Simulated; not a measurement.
**KZnF3 (001), KF faces on Ag(100): work function and capacitance**

Wanted: Δφ, ε and EOT of KZnF3 (001), KF faces on Ag(100).

Program: an electronic-structure code. Level of theory: plane-wave DFT, PBE-D3(BJ), built-in PAW. Results are calculated unless marked as measured.

Most raw output is cut from this account.

### 1. Starting point

The cell holds 8 atoms: 8 Ag. Cell: a = 4.050 Å, b = 4.050 Å, c = 24.183 Å, α = 90.0°, β = 90.0°, γ = 90.0°. Vacuum lies along c.

### 2. The bare metal

The metal alone, strained to the film's lattice, gives the work function from which the change is counted. The dipole correction removes the false field that a one-sided slab makes across the periodic vacuum, so each face gets a flat vacuum level of its own.

Input file input.yaml:

```yaml
crystal:
  lattice:
    - [4.05, 0.0, 0.0]
    - [0.0, 4.05, 0.0]
    - [0.0, 0.0, 24.1834263866]
  atoms:
    - { symbol: Ag, position: [0.0, 0.5, 0.372155701] }
    - { symbol: Ag, position: [0.5, 0.0, 0.372155701] }
    - { symbol: Ag, position: [0.0, 0.0, 0.4573852337] }
    - { symbol: Ag, position: [0.5, 0.5, 0.4573852337] }
    - { symbol: Ag, position: [0.0, 0.5, 0.5426147663] }
    - { symbol: Ag, position: [0.5, 0.0, 0.5426147663] }
    - { symbol: Ag, position: [0.0, 0.0, 0.627844299] }
    - { symbol: Ag, position: [0.5, 0.5, 0.627844299] }
kpoints:
  mp_grid: { grid: [8, 8, 1] }
hamiltonian:
  xc: pbe
  dispersion: d3bj
scf:
  occupations: { method: fermi_dirac, width: 0.1 }
  convergence: { dr2_threshold: 1.0e-09 }
efield:
  axis: 3
  dipole_correction: true
  ramp_position: 0.97
  ramp_width: 0.06
relax:
  f_tol: 0.01
  max_steps: 90
  constraints: [{ sites: [0, 1, 2, 3] }]
output:
  write_potential: true
  write_density: true
  volumetric_format: npy
```

On the command line:

```console
dft run input.yaml --threads 4 --pin off --max-ram 12288MiB --backend cpu --events-out ev --progress --plain --runs-dir out
```

Wall time 38 s (4 threads of Arm Neoverse V1, shared host); peak memory 1.1 GiB.

Relaxation path:

| step | energy less that of the first step (eV) | largest force component (eV/Å) |
| --- | --- | --- |
| 1 | 0.0000 | 0.0658 |
| 2 | -0.0003 | 0.0472 |
| 3 | -0.0007 | 0.0006 |

The run keeps the 16 symmetry operations that it works with, so distortions that break them were not tested.

The atoms that moved most (Å):

| atom | dx | dy | dz | length |
| --- | --- | --- | --- | --- |
| Ag6 | 0.000 | 0.000 | 0.011 | 0.011 |
| Ag5 | 0.000 | 0.000 | 0.011 | 0.011 |

This step gave:

| Property | Result |
| --- | --- |
| energy at zero smearing | -60726.0583 eV |
| work function, upper face | 4.236 eV |
| dipole along the normal | 2.91e-4 e·Å |

Running mean over 2.061 and then 4.05 Å of the planar mean; the ramp of the sawtooth is left out. Table of electron's electrostatic potential energy less the Fermi level by z:

| z (Å) | electron's electrostatic potential energy less the Fermi level (eV) |
| --- | --- |
| 3.0 | 4.24 |
| 3.5 | 4.24 |
| 4.0 | 4.23 |
| 4.5 | 4.22 |
| 5.0 | 4.17 |
| 5.5 | 4.00 |
| 6.0 | 3.50 |
| 6.5 | 2.58 |
| 7.0 | 1.40 |
| 7.5 | 0.139 |
| 8.0 | -1.13 |
| 8.5 | -2.40 |
| 9.0 | -3.65 |
| 9.5 | -4.78 |
| 10.0 | -5.60 |
| 10.5 | -6.00 |
| 11.0 | -6.12 |
| 11.5 | -6.16 |
| 12.0 | -6.17 |
| 12.5 | -6.18 |
| 13.0 | -6.16 |
| 13.5 | -6.10 |
| 14.0 | -5.82 |
| 14.5 | -5.16 |
| 15.0 | -4.12 |
| 15.5 | -2.89 |
| 16.0 | -1.62 |
| 16.5 | -0.341 |
| 17.0 | 0.932 |
| 17.5 | 2.16 |
| 18.0 | 3.20 |
| 18.5 | 3.86 |
| 19.0 | 4.13 |
| 19.5 | 4.21 |
| 20.0 | 4.23 |
| 20.5 | 4.23 |
| 21.0 | 4.24 |

The relaxation took 3 steps and lowered the energy by 6.8e-4 eV; the largest force on the free atoms ends at 5.7e-4 eV/Å.

The work function of the upper face is 4.24 eV.

### 3. Film on the metal, relaxed, 15 atoms, units 1

System of this step: 1 unit of KZnF3 (001), KF faces on Ag(100). The cell holds 15 atoms: 8 Ag, 2 K, 4 F and 1 Zn. Its edges and angles: a = 4.050 Å, b = 4.050 Å, c = 31.887 Å, α = 90.0°, β = 90.0°, γ = 90.0°. Regions: metal, 8 atoms (8 Ag); film, 7 atoms (2 K, 4 F and 1 Zn). Vacuum lies along c.

The structure is relaxed first, because levels and dipoles at a surface follow the positions of the outer atoms.

input.yaml, the sections that differ from step 2:

```yaml
crystal:
  lattice:
    - [4.05, 0.0, 0.0]
    - [0.0, 4.05, 0.0]
    - [0.0, 0.0, 31.8874263866]
  atoms:
    - { symbol: Ag, position: [0.0, 0.5, 0.2822429095] }
    - { symbol: Ag, position: [0.5, 0.0, 0.2822429095] }
    - { symbol: Ag, position: [0.0, 0.0, 0.346880993] }
    - { symbol: Ag, position: [0.5, 0.5, 0.346880993] }
    - { symbol: Ag, position: [0.0, 0.5, 0.4115190765] }
    - { symbol: Ag, position: [0.5, 0.0, 0.4115190765] }
    - { symbol: Ag, position: [0.0, 0.0, 0.47615716] }
    - { symbol: Ag, position: [0.5, 0.5, 0.47615716] }
    - { symbol: K, position: [0.0, 0.0, 0.5907477812] }
    - { symbol: F, position: [0.5, 0.5, 0.5907477812] }
    - { symbol: Zn, position: [0.5, 0.5, 0.6542524359] }
    - { symbol: F, position: [0.0, 0.5, 0.6542524359] }
    - { symbol: F, position: [0.5, 0.0, 0.6542524359] }
    - { symbol: K, position: [0.0, 0.0, 0.7177570905] }
    - { symbol: F, position: [0.5, 0.5, 0.7177570905] }
# kpoints, hamiltonian, scf, efield, relax, output: as in step 2
```

Run time: 5.4 min. Hardware: 4 threads; peak memory 1.9 GiB; 21 min of CPU time.

Relaxation path:

| step | energy less that of the first step (eV) | largest force component (eV/Å) |
| --- | --- | --- |
| 1 | 0.0000 | 0.4780 |
| 2 | -0.0244 | 0.2914 |
| 3 | -0.0709 | 0.1546 |
| 4 | -0.1030 | 0.1277 |
| 5 | -0.1273 | 0.0397 |
| 6 | -0.1356 | 0.0815 |
| 7 | -0.1365 | 0.0386 |
| 8 | -0.1368 | 0.0117 |
| 9 | -0.1369 | 0.0030 |

The run keeps the 8 symmetry operations that it works with, so distortions that break them were not tested.

The atoms that moved most (Å):

| atom | dx | dy | dz | length |
| --- | --- | --- | --- | --- |
| K14 | 0.000 | 0.000 | -0.770 | 0.770 |
| F10 | 0.000 | 0.000 | -0.729 | 0.729 |
| Zn11 | 0.000 | 0.000 | -0.689 | 0.689 |
| F12 | 0.000 | 0.000 | -0.682 | 0.682 |
| F13 | 0.000 | 0.000 | -0.682 | 0.682 |
| F15 | 0.000 | 0.000 | -0.653 | 0.653 |
| K9 | 0.000 | 0.000 | -0.574 | 0.574 |
| Ag7 | 0.000 | 0.000 | -0.097 | 0.097 |

Numbers from this step:

| Quantity | Value |
| --- | --- |
| energy at zero smearing | -70362.0551 eV |
| work function, upper face | 3.051 eV |
| work function, lower face | 4.217 eV |
| dipole along the normal | 0.1057 e·Å |
| step between the vacuum levels | -1.166 eV |

Running mean over 2.061 and then 4.05 Å of the planar mean; the ramp of the sawtooth is left out. Electron's electrostatic potential energy less the Fermi level against z:

z (Å), electron's electrostatic potential energy less the Fermi level (eV) and a bar from the least value:
```
      3.5       4.21 ##############################
      4.0       4.21 ##############################
      4.5       4.20 ##############################
      5.0       4.15 ##############################
      5.5       3.98 #############################
      6.0       3.47 ############################
      6.5       2.57 #########################
      7.0       1.38 ######################
      7.5       0.13 ##################
      8.0      -1.14 ###############
      8.5      -2.41 ###########
      9.0      -3.66 #######
      9.5      -4.78 ####
     10.0      -5.60 ##
     10.5      -6.01 #
     11.0      -6.13 
     11.5      -6.17 
     12.0      -6.19 
     12.5      -6.19 
     13.0      -6.18 
     13.5      -6.11 
     14.0      -5.85 #
     14.5      -5.24 ###
     15.0      -4.39 #####
     15.5      -3.65 #######
     16.0      -3.09 #########
     16.5      -2.61 ##########
     17.0      -2.22 ###########
     17.5      -1.97 ############
     18.0      -1.93 ############
     18.5      -2.23 ###########
     19.0      -2.78 ##########
     19.5      -3.20 #########
     20.0      -3.33 ########
     20.5      -3.33 ########
     21.0      -3.15 #########
     21.5      -2.62 ##########
     22.0      -1.83 #############
     22.5      -0.98 ###############
     23.0      -0.13 #################
     23.5       0.68 ####################
     24.0       1.39 ######################
     24.5       2.06 ########################
     25.0       2.62 #########################
     25.5       2.95 ##########################
     26.0       3.03 ###########################
     26.5       3.05 ###########################
     27.0       3.05 ###########################
     27.5       3.05 ###########################
     28.0       3.05 ###########################
     28.5       3.05 ###########################
```

The relaxation took 9 steps and lowered the energy by 0.14 eV; the largest force on the free atoms ends at 0.0030 eV/Å.

The work function is now 3.05 eV, -1.18 eV from the bare metal.

### 4. Atoms held, 15 atoms, units 1, field 0.1 V/Å

A sawtooth potential applies the field, turning back in the middle of the vacuum. With the dipole correction the typed value is the field outside the slab. The induced dipole is small, so the SCF threshold is tight.

Input file input.yaml:

```yaml
crystal:
  lattice:
    - [4.05, 0.0, 0.0]
    - [0.0, 4.05, 0.0]
    - [0.0, 0.0, 31.8874263866]
  atoms:
    - { symbol: Ag, position: [0.0, 0.5, 0.2822429095] }
    - { symbol: Ag, position: [0.5, 0.0, 0.2822429095] }
    - { symbol: Ag, position: [0.0, 0.0, 0.346880993] }
    - { symbol: Ag, position: [0.5, 0.5, 0.346880993] }
    - { symbol: Ag, position: [0.0, 0.5, 0.4117683131] }
    - { symbol: Ag, position: [0.5, 0.0, 0.4117683131] }
    - { symbol: Ag, position: [0.0, 0.0, 0.473113837] }
    - { symbol: Ag, position: [0.5, 0.5, 0.479048704] }
    - { symbol: K, position: [0.0, 0.0, 0.5727479537] }
    - { symbol: F, position: [0.5, 0.5, 0.5678998131] }
    - { symbol: Zn, position: [0.5, 0.5, 0.6326296778] }
    - { symbol: F, position: [0.0, 0.5, 0.6328628875] }
    - { symbol: F, position: [0.5, 0.0, 0.6328628875] }
    - { symbol: K, position: [0.0, 0.0, 0.6936177602] }
    - { symbol: F, position: [0.5, 0.5, 0.6972679468] }
kpoints:
  mp_grid: { grid: [8, 8, 1] }
hamiltonian:
  xc: pbe
  dispersion: d3bj
scf:
  occupations: { method: fermi_dirac, width: 0.1 }
  convergence: { dr2_threshold: 1.0e-10 }
efield:
  axis: 3
  dipole_correction: true
  ramp_position: 0.97
  ramp_width: 0.06
  amplitude: 0.1
output:
  write_potential: true
  write_density: true
  volumetric_format: npy
```

The job ended after 64 s (4 threads; peak memory 2.1 GiB).

This step gave:

| Item | Value |
| --- | --- |
| energy at zero smearing | -70362.0714 eV |
| dipole along the normal | 0.2233 e·Å |

The dipole is 0.223 e·Å.

### 5. Single point, 15 atoms, units 1, field -0.1 V/Å

input.yaml: that of step 4 with these lines changed.

```diff
@@ -34,3 +34,3 @@
   ramp_width: 0.06
-  amplitude: 0.1
+  amplitude: -0.1
 output:
```

Elapsed: 69 s, on 4 threads; peak memory 2.1 GiB; 4.6 min of CPU time.

Numbers from this step:

```yaml
energy_at_zero_smearing: -70362.0504 eV
dipole_along_the_normal: -0.01194 e·Å
```

The dipole is -0.0119 e·Å.

### 6. Film on the metal, relaxed, 20 atoms, units 2

System of this step: 2 units of KZnF3 (001), KF faces on Ag(100). The cell holds 20 atoms: 8 Ag, 3 K, 7 F and 2 Zn. Its edges and angles: a = 4.050 Å, b = 4.050 Å, c = 35.937 Å, α = 90.0°, β = 90.0°, γ = 90.0°. Regions: metal, 8 atoms (8 Ag); film, 12 atoms (3 K, 7 F and 2 Zn). Vacuum lies along c.

The next thickness, treated alike, to see whether the work function has settled and what the added layers screen.

Input file input.yaml:

```yaml
crystal:
  lattice:
    - [4.05, 0.0, 0.0]
    - [0.0, 4.05, 0.0]
    - [0.0, 0.0, 35.9374263866]
  atoms:
    - { symbol: Ag, position: [0.0, 0.5, 0.2504352956] }
    - { symbol: Ag, position: [0.5, 0.0, 0.2504352956] }
    - { symbol: Ag, position: [0.0, 0.0, 0.3077889332] }
    - { symbol: Ag, position: [0.5, 0.5, 0.3077889332] }
    - { symbol: Ag, position: [0.0, 0.5, 0.3651425708] }
    - { symbol: Ag, position: [0.5, 0.0, 0.3651425708] }
    - { symbol: Ag, position: [0.0, 0.0, 0.4224962084] }
    - { symbol: Ag, position: [0.5, 0.5, 0.4224962084] }
    - { symbol: K, position: [0.0, 0.0, 0.5241729384] }
    - { symbol: F, position: [0.5, 0.5, 0.5241729384] }
    - { symbol: Zn, position: [0.5, 0.5, 0.5805208799] }
    - { symbol: F, position: [0.0, 0.5, 0.5805208799] }
    - { symbol: F, position: [0.5, 0.0, 0.5805208799] }
    - { symbol: K, position: [0.0, 0.0, 0.6368688214] }
    - { symbol: F, position: [0.5, 0.5, 0.6368688214] }
    - { symbol: Zn, position: [0.5, 0.5, 0.6932167629] }
    - { symbol: F, position: [0.0, 0.5, 0.6932167629] }
    - { symbol: F, position: [0.5, 0.0, 0.6932167629] }
    - { symbol: K, position: [0.0, 0.0, 0.7495647044] }
    - { symbol: F, position: [0.5, 0.5, 0.7495647044] }
kpoints:
  mp_grid: { grid: [8, 8, 1] }
hamiltonian:
  xc: pbe
  dispersion: d3bj
scf:
  occupations: { method: fermi_dirac, width: 0.1 }
  convergence: { dr2_threshold: 1.0e-09 }
efield:
  axis: 3
  dipole_correction: true
  ramp_position: 0.97
  ramp_width: 0.06
relax:
  f_tol: 0.01
  max_steps: 90
  constraints: [{ sites: [0, 1, 2, 3] }]
output:
  dos: { projected: true, e_range: [-8, 6] }
  bader: true
  write_potential: true
  write_density: true
  volumetric_format: npy
  elf: true
```

It took 9.2 min on 4 threads; peak memory 2.8 GiB; 37 min of CPU time.

The steps of the relaxation:

| step | energy less that of the first step (eV) | largest force component (eV/Å) |
| --- | --- | --- |
| 1 | 0.0000 | 0.4714 |
| 2 | -0.0437 | 0.3663 |
| 3 | -0.0990 | 0.1996 |
| 4 | -0.1354 | 0.0583 |
| 5 | -0.1576 | 0.0690 |
| 6 | -0.1663 | 0.1104 |
| 7 | -0.1703 | 0.0587 |
| 8 | -0.1717 | 0.0033 |
| 9 | -0.1718 | 0.0033 |

Forces are held to the 8 operations that the run works with; a distortion that breaks them can't arise in this run.

The atoms that moved most (Å):

| atom | dx | dy | dz | length |
| --- | --- | --- | --- | --- |
| F10 | 0.000 | 0.000 | -0.757 | 0.757 |
| K19 | 0.000 | 0.000 | -0.745 | 0.745 |
| Zn11 | 0.000 | 0.000 | -0.736 | 0.736 |
| F13 | 0.000 | 0.000 | -0.691 | 0.691 |
| F12 | 0.000 | 0.000 | -0.691 | 0.691 |
| K14 | 0.000 | 0.000 | -0.675 | 0.675 |
| F15 | 0.000 | 0.000 | -0.674 | 0.674 |
| F17 | 0.000 | 0.000 | -0.651 | 0.651 |

This step gave:

```yaml
energy_at_zero_smearing: -77649.1324 eV
work_function_upper_face: 3.073 eV
dipole_along_the_normal: 0.1037 e·Å
step_between_the_vacuum_levels: -1.144 eV
```

The density of states has structure finer than the step of the table below, so its rows give means over 0.25 eV, whole bins alone (the curve runs from -8 to 2 eV). Peaks (eV: height): -6.070: 44.7, -5.930: 54.6, -4.390: 58.4, -4.320: 72.0, -4.110: 95.4, -3.610: 72.3, -3.050: 44.6.

Density of states against energy, zero at the Fermi level; means over each step:

energy (eV), density of states (states/eV a cell) and a bar:
```
    -7.75        5.2 ##
    -7.50        4.5 ##
    -7.25        6.4 ###
    -7.00        9.5 #####
    -6.75        8.1 ####
    -6.50       14.2 #######
    -6.25       27.0 ##############
    -6.00       40.2 ######################
    -5.75       28.1 ###############
    -5.50       24.4 #############
    -5.25       27.4 ###############
    -5.00       26.3 ##############
    -4.75       31.4 #################
    -4.50       44.1 ########################
    -4.25       54.7 ##############################
    -4.00       55.3 ##############################
    -3.75       45.6 #########################
    -3.50       46.3 #########################
    -3.25       37.4 ####################
    -3.00       27.7 ###############
    -2.75       11.6 ######
    -2.50        7.7 ####
    -2.25        1.8 
    -2.00        1.2 
    -1.75        2.9 #
    -1.50        2.2 #
    -1.25        1.8 
    -1.00        1.7 
    -0.75        1.8 
    -0.50        1.7 
    -0.25        2.1 #
     0.00        3.3 #
     0.25        2.9 #
     0.50        2.2 #
     0.75        1.9 
     1.00        1.7 
     1.25        2.2 #
     1.50        4.4 ##
     1.75        2.4 #
```

Projected DOS per atom over height of the atomic layer and energy from the Fermi level. Layers: Ag2 Ag2 Ag2 Ag2 KF ZnF2 KF ZnF2 KF from below.

Ten even steps from '_' (0.00 states/eV) to '@' (4.28 states/eV), each cell a mean:
```
__________________
__________________
__________________
__________________
__________________
__________________
__________________
__________________
__________________
__________________
--------__..__..__
@@%%##%%....__....
@@++**@@##..::..%%
@@++++@@::##**##..
**######__++__==__
++**++++__..__..__
++##****__________
::%%%%::..++__**..
__....____++__++__
__________::..::__
__________..__..__
__________..__..__
```
Columns: height of the atomic layer (Å) from 9 to 26.3 (not evenly spaced); rows upwards: energy from the Fermi level (eV) from -7.95 to 1.95.

ELF in the ca plane at fractional y = 0.500, with atoms of Ag and F and Zn within 0.2 Å of it. It is the smooth field of the valence electrons, not physical close to the nuclei.

Ten even steps from '0' (0.00) to '9' (0.80), each cell a mean:
```
00000389899400002798995100000000000000000000
01110147885100100378862001110000000000000000
25652012221025630012210146642100000000000000
58996111011169983111111589974200000000000000
79898210001289895100011798995200000000000000
79789210001398795100001797996210000000000000
69998210001289994110011699985200000000000000
37874111111148861011110378863100000000000000
12320024542002310145531023421000000000000000
00000279997200001699983000000000000000000000
00000499799500003897896100000000000000000000
```
Columns run along c (16.0 Å, from fractional 0.48 to 0.93 of the cell), rows up along a (4.0 Å). Atoms in or near the plane, at fractional coordinates: F at (0.50, 0.50), Zn at (0.56, 0.50), F at (0.56, 0.00), F at (0.62, 0.50), Zn at (0.68, 0.50), F at (0.68, 0.00), F at (0.73, 0.50).

Electrostatic potential energy in the ca plane at fractional y = 0.500, with atoms of Ag and F and Zn within 0.2 Å of it. With pseudopotentials it is smooth inside the atoms' cores, unlike the true potential.

Ten even steps from '0' (-39 eV) to '9' (8 eV), each cell a mean:
```
89999852003799999999999999500599999996004999
89999974335899999999999999866899999999668999
88777888778987778999999999877899999998778999
85324799999974236899976898533689767986335898
73001589999851013799710386200378202783002684
62001589999841003799600286100277101773001582
74113689999862124899842597312489524885213796
87556898889986557999999998755799999998657899
89888986557898889999999999988999999999889999
89999963114799999999999999722799999998226999
79999851002699999999999999400499999995003999
```
Columns run along c (16.0 Å, from fractional 0.28 to 0.73 of the cell; values clipped at the 3rd and 97th percentile), rows up along a (4.0 Å). Atoms in or near the plane, at fractional coordinates: Ag at (0.31, 0.50), Ag at (0.37, 0.00), Ag at (0.42, 0.50), F at (0.50, 0.50), Zn at (0.56, 0.50), F at (0.56, 0.00), F at (0.62, 0.50), Zn at (0.68, 0.50), F at (0.68, 0.00).

Valence density in the ca plane at fractional y = 0.500, with atoms of Ag and F and Zn within 0.2 Å of it. It is the smooth field of the valence electrons, not physical close to the nuclei.

Ten steps, logarithmic in the rise over the least value, from '0' (0 e/Å³) to '9' (29 e/Å³), each cell a mean:
```
78741000013687520000000000000136752000000367
56521000012455310000000000000023421000000134
22211122111122111222100001110011210001100012
00011356421000012565310013431124421124321134
00012688631000014787520136752148842257631269
00013688731000014788620136763259952257742379
00012577521000013676410024542136631145531246
11111244211111111343200001211012210012210122
34311111111343211111000000000012210000000122
67631000012677420000000000000135531000000245
88751000014788621000000000000147752000001368
```
Columns run along c (16.0 Å, from fractional 0.24 to 0.69 of the cell), rows up along a (4.0 Å). Atoms in or near the plane, at fractional coordinates: Ag at (0.25, 0.00), Ag at (0.31, 0.50), Ag at (0.37, 0.00), Ag at (0.42, 0.50), F at (0.50, 0.50), Zn at (0.56, 0.50), F at (0.56, 0.00), F at (0.62, 0.50), Zn at (0.68, 0.50), F at (0.68, 0.00).

The relaxation took 9 steps and lowered the energy by 0.17 eV; the largest force on the free atoms ends at 0.0033 eV/Å.

The work function is now 3.07 eV, -1.16 eV from the bare metal.

(Part 1 of 2 ends here.)

[Logs are printed without paths, hosts, clocks, repeated set-up lines and the standing remarks that a program may print on its own settings, such as how far it seeks lower states.]

[Hosts, paths, dates, database ids (printed as entryN), source tags and the programs' standing remarks are cut or masked in the printed files.]

[Maps of the electrostatic potential energy from the program leave out the sawtooth potential of an applied field or a dipole correction, so their vacuum need not be flat; planar profiles and work functions include it.]
